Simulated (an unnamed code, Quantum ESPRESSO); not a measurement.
# 1T-BiTeBr, 1 layer: the dipole at a withheld member of a series

Method. Quantum ESPRESSO 7.5, PBE, GBRV ultrasoft. Cell and atoms are relaxed without a field with a D3(BJ) correction and then held. Sawtooth field with dipole correction, 17 Å of vacuum in the starting cell, Fermi-Dirac smearing of 0.002 Ry; bands along a path at each field. The series steps the field along the normal.

| field along the normal | dipole (e Å) |
| --- | --- |
| 0 V/Å | 0.0698 |
| 0.05 V/Å | 0.0943 |
| 0.1 V/Å | 0.1188 |
| 0.2 V/Å | 0.1678 |
| 0.3 V/Å | 0.2167 |

One more run was made and is withheld. What is the dipole at 0.4 V/Å?

By hand: The rows at 0.2 V/Å and 0.3 V/Å give a slope of (0.2167 − (0.1678))/(0.3 − (0.2)) = 0.489, so a straight line gives 0.2656 e Å. A parabola through these and the row at 0.1 V/Å gives 0.2655 e Å.

What the calculation gave: 0.2657 e Å. The line misses by −0.0001 and the parabola by −0.0002 e Å. Both misses are under 5 % of the step from the nearer row.

**Limits.** Ions are held; semilocal gaps are too small; in strong fields empty levels can belong to the vacuum; one stacking. Members without a usable value, or on the other side of zero field or charge, are not listed.

Wall times in the study that this comes from, which may hold more runs than are used here (PBE, BiTeBr, 3 atoms), all on 4 MPI ranks of Arm Neoverse V1, shared host:

| program | run | k-mesh | cutoff | runs | wall time |
| --- | --- | --- | --- | --- | --- |
| Quantum ESPRESSO's pw.x | SCF | 6×6×1 | 40 Ry | 11 | 26 to 33 s each |
| Quantum ESPRESSO's pp.x | post-processing | – | – | 11 | 1.2 to 1.3 s each |
| Quantum ESPRESSO's pw.x | bands at fixed density | – | 40 Ry | 11 | 22 to 29 s each |

Each time is that of one step. Some steps read the files of earlier runs, which need not all be listed here.
